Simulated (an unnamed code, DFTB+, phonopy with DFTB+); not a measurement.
# GeCl2 (P-6m2): a ladder of cost for phonons, part 2 of 4

Wanted: phonons of GeCl2 (P-6m2) from tight binding beside DFT, with their cost.

unnamed code; DFT PBEsol, scalar-relativistic, plane waves, PAW (first level; the others are named where they enter).

So far. Step 2 (A first look): A gap of 1.5 eV opens on this mesh, so the crystal is taken as an insulator; the start stands at 20 GPa. Step 5 (Tight relaxation): The pressure is down to 3.3e-5 GPa, small enough for phonons.

The structure was built from a prototype and need not be the compound's stable phase.

### 6. Linear response in the unnamed code

Linear response needs no supercell and no finite shift, so it serves as the reference. The response to a field is asked too, for the Born charges and infrared strengths. Its interpolated bands hold the LO-TO term, so only solved modes are compared with the displaced cells.

File input.yaml:

```yaml
crystal:
  lattice:
    - [3.7024191432, 0.0, 0.0]
    - [-1.8512095716, 3.2063890334, 0.0]
    - [0.0, 0.0, 7.3641415332]
  atoms:
    - { symbol: Ge, position: [0.0, 0.0, 0.0] }
    - { symbol: Cl, position: [0.3333333333, 0.6666666667, 0.2215512605] }
    - { symbol: Cl, position: [0.3333333333, 0.6666666667, 0.7784487395] }
kpoints:
  mp_grid: { grid: [6, 6, 4] }
hamiltonian:
  xc: pbesol
scf:
  occupations: { method: fixed }
output:
  eigenvalues: true
phonons:
  method: dfpt
  dielectric: true
  rigid_motions: translations
  qmesh: [3, 3, 2]
  temperatures: { t_max: 1000, t_step: 50 }
  qpath:
    path:
      - [[0.0, 0.0, 0.0], [0.5, 0.0, 0.0], [0.33333333, 0.33333333, 0.0], [0.0, 0.0, 0.0], [0.0, 0.0, 0.5], [0.5, 0.0, 0.5], [0.33333333, 0.33333333, 0.5], [0.0, 0.0, 0.5]]
      - [[0.5, 0.0, 0.5], [0.5, 0.0, 0.0]]
      - [[0.33333333, 0.33333333, 0.5], [0.33333333, 0.33333333, 0.0]]
    npoints: 12
```

Started as:

```console
> dft run input.yaml --threads 2 --pin off --max-ram 5120MiB --backend cpu --events-out ev --progress --plain --runs-dir out
```

Numbers of over 12 decimals in the logs are rounded to 6 here.

Log:

```text
Warning: phonons: the dynamical matrix that this run interpolates holds no multipole term above the dipole-dipole one, and a site of this crystal is no centre of inversion, so its interpolated transverse optical and acoustic branches and sound speeds can stay off near Gamma, and the density of states and the thermodynamics with them. What a run solves at a wave vector of phonons.qpoints, Gamma apart, where the deck admits one, is free of this, and under fd what a larger phonons.supercell samples
[...]
Crystal: 3 atoms, lattice volume = 87.423 Å³
Basis set: ecut = 420 eV, 1741 PW (Γ), exchange–correlation on 50×50×100 points (8 copies of the dense FFT grid, shifted against one another)
Bands: 18, of which v1, the nominal top of the filled ones, is band 14 counted from 1 (13 counted from 0)
Symmetry: 12 space group operations
k-points: 47 of 144 (irreducible under 2 space group operations, time reversal used)
[...]
SCF iter   1: F=—  HF=-6377.035682 eV  |F-HF|=—  |Δ(HF+E_count)|=         —  Δρ=4.29e-3  dr2=2.35e-2  ethr=1.77e-3  ⟨swp⟩=4.3  Hψ=3579  notcnv=0  defer=58
[...]
SCF iter   9: F=-6377.028267 eV  HF=-6377.028267 eV  |F-HF|=3.09e-11  |Δ(HF+E_count)|=   2.28e-9  Δρ=1.29e-7  dr2=1.53e-11  ethr=1.00e-12  ⟨swp⟩=10.1  Hψ=5404  notcnv=0
SCF 1 converged in 9 iterations: F = -6377.028267 eV  dr2 = 1.53e-11
[...]
DFPT response loops at Γ: preconditioner auto → none (the input reference at scf.mixing.eps_inf says where Resta's filter doesn't serve); β = 0.50; Broyden in place of MSR1
── the response to a field inside a basis, on 6×6×4 k-points: an SCF that follows is theirs, and a resumed run solves both again ──
Bands: 15, of which v1, the nominal top of the filled ones, is band 14 counted from 1 (13 counted from 0)
k-points: 24 of 144 (irreducible under 4 space group operations, time reversal used)
[...]
Eigensolver: Dense (24 Hₖ)
SCF iter   1: F=—  HF=-6377.024648 eV  |F-HF|=—  |Δ(HF+E_count)|=         —  Δρ=1.13e-4  dr2=2.42e-6  ethr=1.00e-1
[...]
SCF iter   4: F=-6377.024647 eV  HF=-6377.024647 eV  |F-HF|=2.17e-9  |Δ(HF+E_count)|=   7.29e-8  Δρ=2.48e-6  dr2=4.86e-9  ethr=5.85e-10
SCF 1 converged in 4 iterations: F = -6377.024647 eV  dr2 = 4.86e-9
[...]
NSCF: frozen V_eff on 21 k-points
[...]
SCF converged after 9 iterations
Free energy (F): -6377.028267 eV
[...]
Internal energy: -6377.028267 eV  (E = F + TS)
E sigma→0 (E₀):  -6377.028267 eV
Fermi energy:    1.835494 eV
[...]
--- Band table (eV; the first three rows and the last of 47) ---
  k-point 0: bands = [... 10 lower, 0.1356, 0.6820, 0.6820, 1.0346, 5.3262, 6.1293, 6.1293, 9.1670]
  k-point 1: bands = [... 10 lower, 0.1426, 0.6729, 0.6729, 1.2173, 5.2140, 6.1340, 6.1340, 9.5165]
  k-point 2: bands = [... 10 lower, 0.1498, 0.6636, 0.6636, 1.3605, 5.1091, 6.1387, 6.1387, 9.9383]
  k-point 46: bands = [... 10 lower, -1.3246, -0.1672, 0.5455, 1.5312, 4.7527, 6.4360, 6.6785, 10.3618]
--- Phonons (Γ-DFPT): 4 representative perturbations + reference, on 47 of 144 k-points (Σ response iterations 14) ---
  k mesh reduced under 2 symmetry operations, with k and −k counted as one. Each operation leaves every solved perturbation unchanged. A smaller set is not considered because the run solves the response to a homogeneous field
  ASR residual: 2.786e-4 → 0.000e0 eV/Å²; symmetrization residual: 9.514e-6 eV/Å²
  ASR residual per site (eV/Å²): 1.07e-4 2.79e-4 2.79e-4
  Γ frequencies (cm⁻¹): 0.00 0.00 0.00 82.32 82.32 103.29 103.29 231.67 266.12
  ε∞ (high-frequency dielectric tensor):
        4.611428     0.000000     0.000000
        0.000000     4.611428     0.000000
        0.000000     0.000000     2.740929
  ε⁰ (static dielectric tensor: ions relaxed, cell fixed):
       33.766342     0.000000    -0.000000
        0.000000    33.766342    -0.000000
       -0.000000    -0.000000     3.135038
  ε⁰ − ε∞ (ionic part):
       29.154914     0.000000    -0.000000
        0.000000    29.154914    -0.000000
       -0.000000    -0.000000     0.394109
  softest optical mode at Γ: 82.32 cm⁻¹; the repairs (sum rule, projections) moved no ω² at Γ by more than (1.67 cm⁻¹)²
  Born effective charges Z* (e; rows j = field, columns β = displacement):
    site 0:
         3.54884   -0.00000   -0.00000
         0.00000    3.54884    0.00000
        -0.00000    0.00000    1.33384
    site 1:
        -1.77442    0.00000   -0.00000
         0.00000   -1.77442    0.00000
        -0.00000    0.00000   -0.66692
    site 2:
        -1.77442    0.00000    0.00000
        -0.00000   -1.77442   -0.00000
         0.00000    0.00000   -0.66692
  Z* charge neutrality: 1.692e-3 e pre-enforcement
  solved inside a basis spanned on kpoints, on 6×6×4 k-points, its susceptibility summed on 10×10×4: ε∞ is read to err by 1.2e-2, Z* by 1.5e-2 e (field_mesh: kpoints solves on kpoints); Z* is corrected for what the basis lacks
  optical modes at Γ without the LO–TO term, one row a degenerate level:
      ω (cm⁻¹)  modes    IR ((D/Å)²/amu)
         82.32      2            16.1974
        103.29      2             0.0000
        231.67      1             0.0000
        266.12      1             1.1441
  optical modes at Γ + LO–TO along q̂ = [1.0000, 0.0000, 0.0000]:
      ω (cm⁻¹)  modes    IR ((D/Å)²/amu)
         82.32      1             8.0987
        103.29      2             0.0000
        222.76      1             8.0987
        231.67      1             0.0000
        266.12      1             1.1441
  optical modes at Γ + LO–TO along q̂ = [0.0000, 1.0000, 0.0000]:
      ω (cm⁻¹)  modes    IR ((D/Å)²/amu)
         82.32      1             8.0987
        103.29      2             0.0000
        222.76      1             8.0987
        231.67      1             0.0000
        266.12      1             1.1441
  optical modes at Γ + LO–TO along q̂ = [0.0000, 0.0000, 1.0000]:
      ω (cm⁻¹)  modes    IR ((D/Å)²/amu)
         82.32      2            16.1974
        103.29      2             0.0000
        231.67      1             0.0000
        284.61      1             1.1441
--- Phonons (arbitrary-q DFPT): 6 irreducible q on the 3×3×2 mesh ---
  q = [0.0000, 0.0000, 0.0000] (star 1, of the zone-centre solve; hermiticity 1.08e-6, symmetrization 9.19e-7): -0.00 -0.00 0.00 82.32 82.32 103.29 103.29 231.67 266.12
  q = [0.0000, 0.0000, -0.5000] (star 1, 4 solved perturbations in 131 linear systems a pass and spin channel, the states on 47 of 144 k-point pairs; hermiticity 9.68e-7, symmetrization 6.92e-11): -2.59 -2.59 12.68 82.15 82.15 103.56 103.56 231.23 284.86
[...]
sum rule: each row above includes the acoustic sum rule's correction from the zone centre's row sums; it moved no ω² by more than (1.46 cm⁻¹)²
  mesh force constants: q→R imaginary residual 1.82e-16; ASR residual 2.786e-4 → 0.000e0 eV/Å²; symmetrization residual 5.329e-15 eV/Å²
  interpolated dispersion: 112 rows × 9 modes
  density of states and harmonic sums: on the 21×21×10 q-mesh, interpolated from the force constants of a 3×3×2 supercell (with the dipole–dipole term)
  largest difference from the sums on the solved wave vectors: F 1.14e-1 eV, S 1.34e-4 and C_V 2.69e-5 eV/K
  zero-point energy: 0.063098 eV/cell   skipped modes (ω ≤ 0): 463, of them read as no rigid motion or as one in doubt: 460 (1.619e0 modes/cell left out, lowest -116.64 cm⁻¹)   left out of the sums: 1.80e-1 of the cell's modes: C_V's classical limit lies that fraction below 3 k_B per atom; for a crystal, a wire or a layer, F and S can be off by more, and a phonons.interpolated_qmesh denser along its periods is the remedy for the sampling
```

The job ended after 2.6 min (2 threads of Intel Xeon Platinum 8259CL at 2.50GHz (Skylake/Cascade Lake), shared host; peak memory 0.75 GiB; 5 min of CPU time).

Numbers from this step:

```yaml
sum_rule_residual_before_enforcement: 2.79e-4 eV/Å²
miss_of_the_charge_sum_rule: 0.001692 e
estimated_error_of_the_dielectric_tensor: 0.01220
estimated_error_of_the_born_charges: 0.01525 e
lowest_frequency_on_the_path: -116.6 cm⁻¹
share_of_modes_beyond_3i_cm_minus1_on_the_dense_interpolated_mesh: 0.1753
highest_optical_zone_centre_mode_no_lo_to_term: 266.1 cm⁻¹
lowest_optical_zone_centre_mode: 82.32 cm⁻¹
mean_high_frequency_dielectric_constant: 3.988
largest_born_charge_in_size_third_of_the_trace: 2.810 e
mean_static_dielectric_constant: 23.56
highest_mode_moved_by_the_lo_to_term: 284.6 cm⁻¹
lowest_mode_on_the_q_mesh_acoustic_ones_at_the_zone_centre_apart: -116.6 cm⁻¹
```

Frequencies (cm⁻¹) at each irreducible wavevector; negative means imaginary. Frequencies by wavevector:

```
     q (fractions)  star  mode 1  mode 2  mode 3  mode 4  mode 5  mode 6  mode 7  mode 8  mode 9
             0 0 0     1       0       0       0   82.32   82.32   103.3   103.3   231.7   266.1
          0 0 -0.5     1   -2.59   -2.59   12.68   82.15   82.15   103.6   103.6   231.2   284.9
        0 0.3333 0     6  -43.62    12.6    65.7    77.1   109.6   119.3   196.9   198.5   230.8
     0 0.3333 -0.5     6  -44.24   18.95   67.62   77.03   109.1   119.4   195.7   201.8     226
   0.3333 0.3333 0     2  -116.6  -40.35   58.62   114.8   127.3   150.7   172.7   179.6   220.9
0.3333 0.3333 -0.5     2  -116.3  -42.99    59.2   114.8   126.7   150.9   174.7   179.6   218.5
```

No LO-TO term; unit eigenvectors of the mass-weighted matrix. The modes at Γ (shares of kinetic energy by element, %):

```
mode  frequency (cm⁻¹)  Ge %  Cl %
   1               0.0    51    49
   2               0.0    51    49
   3               0.0    51    49
   4              82.3    49    51
   5              82.3    49    51
   6             103.3     0   100
   7             103.3     0   100
   8             231.7     0   100
   9             266.1    49    51
```

Displacements in mode 4 (82.3 cm⁻¹), the largest set to 1:
```
Ge1  0.98  0.00  0.00
Cl2 -1.00  0.00  0.00
Cl3 -1.00  0.00  0.00
```

Displacements in mode 8 (231.7 cm⁻¹), the largest set to 1:
```
Ge1  0.00  0.00  0.00
Cl2  0.00  0.00 -1.00
Cl3  0.00  0.00  1.00
```

Transverse modes. Infrared lines, with heights relative to the strongest:

```
position (cm⁻¹)  label  IR intensity ((D/Å)²/amu), degenerate modes summed, relative
             82     E'                                                           100
            103    E''                                                           0.0
            232    A1'                                                           0.0
            266   A2''                                                           7.1
```

The lowest mode on the 3×3×2 mesh, acoustic ones at Γ apart, is imaginary, 117i cm⁻¹.

### 7. Relaxing the atoms, DFTB+ GFN1-xTB

The cell is kept, and the atoms are brought to rest at this level, so that the force constants belong to its own geometry. Extended tight binding keeps a minimal basis and fitted matrix elements, to save cost against DFT; its parameters were fitted to molecules.

This step: GFN1-xTB tight binding, periodic (DFTB+ 25.1).

File relax.py:

```python
import os
import numpy as np
from ase.io import read, write
from ase.units import Rydberg
from ase.calculators.dftb import Dftb
from ase.constraints import FixSymmetry
from ase.optimize import BFGS

def calculator(label):
    return Dftb(label=label, directory=label, kpts={'size': (6, 6, 4), 'gamma': True}, Hamiltonian_='xTB', Hamiltonian_Method='GFN1-xTB', Hamiltonian_SCCTolerance=1e-8, Hamiltonian_MaxSCCIterations=200, Hamiltonian_Filling='Fermi { Temperature [K] = 300 }', Hamiltonian_Mixer='Broyden { MixingParameter = 0.1 }')

atoms = read('POSCAR')
atoms.set_constraint(FixSymmetry(atoms))
atoms.calc = calculator('relax')
opt = BFGS(atoms, trajectory='relax.traj')
if not opt.run(fmax=0.002, steps=60):
    raise RuntimeError('relaxation not converged')
print('cell', atoms.cell.cellpar().round(4), 'volume per atom', round(atoms.get_volume() / len(atoms), 4))
atoms.set_constraint()
if not os.environ.get('OMPI_COMM_WORLD_RANK', '0').strip('0'):
    write('POSCAR_relaxed', atoms, format='vasp', direct=True, parallel=False)
```

File POSCAR:

```
Ge Cl
 1.0000000000000000
     3.7024191431519027    0.0000000000000000    0.0000000000000000
    -1.8512095715759513    3.2063890334273615    0.0000000000000000
     0.0000000000000000    0.0000000000000000    7.3641415332314724
 Ge  Cl 
   1   2
Direct
  0.0000000000000000 -0.0000000000000000 -0.0000000000000000
  0.3333333333333333  0.6666666666666666  0.2215512605207726
  0.3333333333333333  0.6666666666666666  0.7784487394792274
```

Started as:

```console
> OMP_NUM_THREADS=2 python relax.py
```

Log:

```text
[clock times left out]
Step          Energy          fmax
BFGS:    0     -278.806529        0.053905
BFGS:    1     -278.806614        0.047003
BFGS:    2     -278.806915        0.000930
cell [  3.7024   3.7024   7.3641  90.      90.     120.    ] volume per atom 29.1409
```

The steps of the relaxation:

```
step  energy less that of the first step (eV)  largest force (eV/Å)
   1                                   0.0000                0.0539
   2                                  -0.0001                0.0470
   3                                  -0.0004                0.0009
```

Final coordinates:

```xyz
3
Lattice="3.7024 0.0000 0.0000 -1.8512 3.2064 0.0000 0.0000 0.0000 7.3641" Properties=species:S:1:pos:R:3 pbc="T T T"
Ge    0.0000    0.0000    0.0000
Cl    0.0000    2.1376    1.6375
Cl    0.0000    2.1376    5.7266
```

The free energy falls by 0.1 meV an atom, and the optimiser's largest gradient ends at 9.3e-4 eV/Å.

### 8. Displaced cells, DFTB+ GFN1-xTB

Moving one atom of a 3×3×2 supercell by 0.02 Å and reading all forces gives a row of force constants; symmetry keeps the number of cells small.

File forces.py:

```python
import os
import numpy as np
from ase.io import read, write
from ase.units import Rydberg
from ase.calculators.dftb import Dftb
from glob import glob

def calculator(label):
    return Dftb(label=label, directory=label, kpts={'size': (2, 2, 2), 'gamma': True}, Hamiltonian_='xTB', Hamiltonian_Method='GFN1-xTB', Hamiltonian_SCCTolerance=1e-8, Hamiltonian_MaxSCCIterations=200, Hamiltonian_Filling='Fermi { Temperature [K] = 300 }', Hamiltonian_Mixer='Broyden { MixingParameter = 0.1 }')

forces = []
for name in sorted(glob('POSCAR-*')):
    atoms = read(name, format='vasp')
    atoms.calc = calculator(name.replace('POSCAR', 'disp'))
    forces.append(atoms.get_forces())
    print(name, 'energy', round(atoms.get_potential_energy(), 6), 'eV  largest force', round(float(abs(forces[-1]).max()), 5), 'eV/A', flush=True)
np.save('forces.npy', np.array(forces))
```

File POSCAR:

```
Ge Cl
 1.0000000000000000
     3.7024191022766537    0.0000000000000000    0.0000000000000000
    -1.8512095761383276    3.2063889835946018    0.0000000000000000
     0.0000000000000000    0.0000000000000000    7.3641414999999979
 Ge  Cl 
   1   2
Direct
  0.0000000000000000  0.0000000000000000  0.0000000000000000
  0.3333333333333333  0.6666666666666666  0.2223680000000000
  0.3333333333333333  0.6666666666666666  0.7776320000000000
```

File displace.py:

```python
import phonopy
from phonopy.interface.calculator import read_crystal_structure, write_supercells_with_displacements
cell, info = read_crystal_structure('POSCAR', interface_mode='vasp')
ph = phonopy.Phonopy(cell, supercell_matrix=[3, 3, 2], primitive_matrix='P')
ph.generate_displacements(distance=0.02)
write_supercells_with_displacements('vasp', ph.supercell, ph.supercells_with_displacements)
ph.save('phonopy_disp.yaml')
print(len(ph.supercells_with_displacements), 'displaced supercells of', len(ph.supercell), 'atoms')
```

Started as:

```console
> python displace.py
> OMP_NUM_THREADS=2 python forces.py
```

Log:

```text
POSCAR-001 energy -5018.524877 eV  largest force 0.05178 eV/A
POSCAR-002 energy -5018.523999 eV  largest force 0.05535 eV/A
POSCAR-003 energy -5018.523781 eV  largest force 0.07082 eV/A
```

The largest force components lie between 0.052 and 0.071 eV/Å.

(Continued in part 3 of 4.)

[Host names and launcher messages were left out of these logs when they were recorded.]

[Logs are printed without paths, hosts, clocks, repeated set-up lines and the standing remarks that a program may print on its own settings, such as how far it seeks lower states.]

[Hosts, paths, dates, database ids (printed as entryN), source tags and the programs' standing remarks are cut or masked in the printed files.]
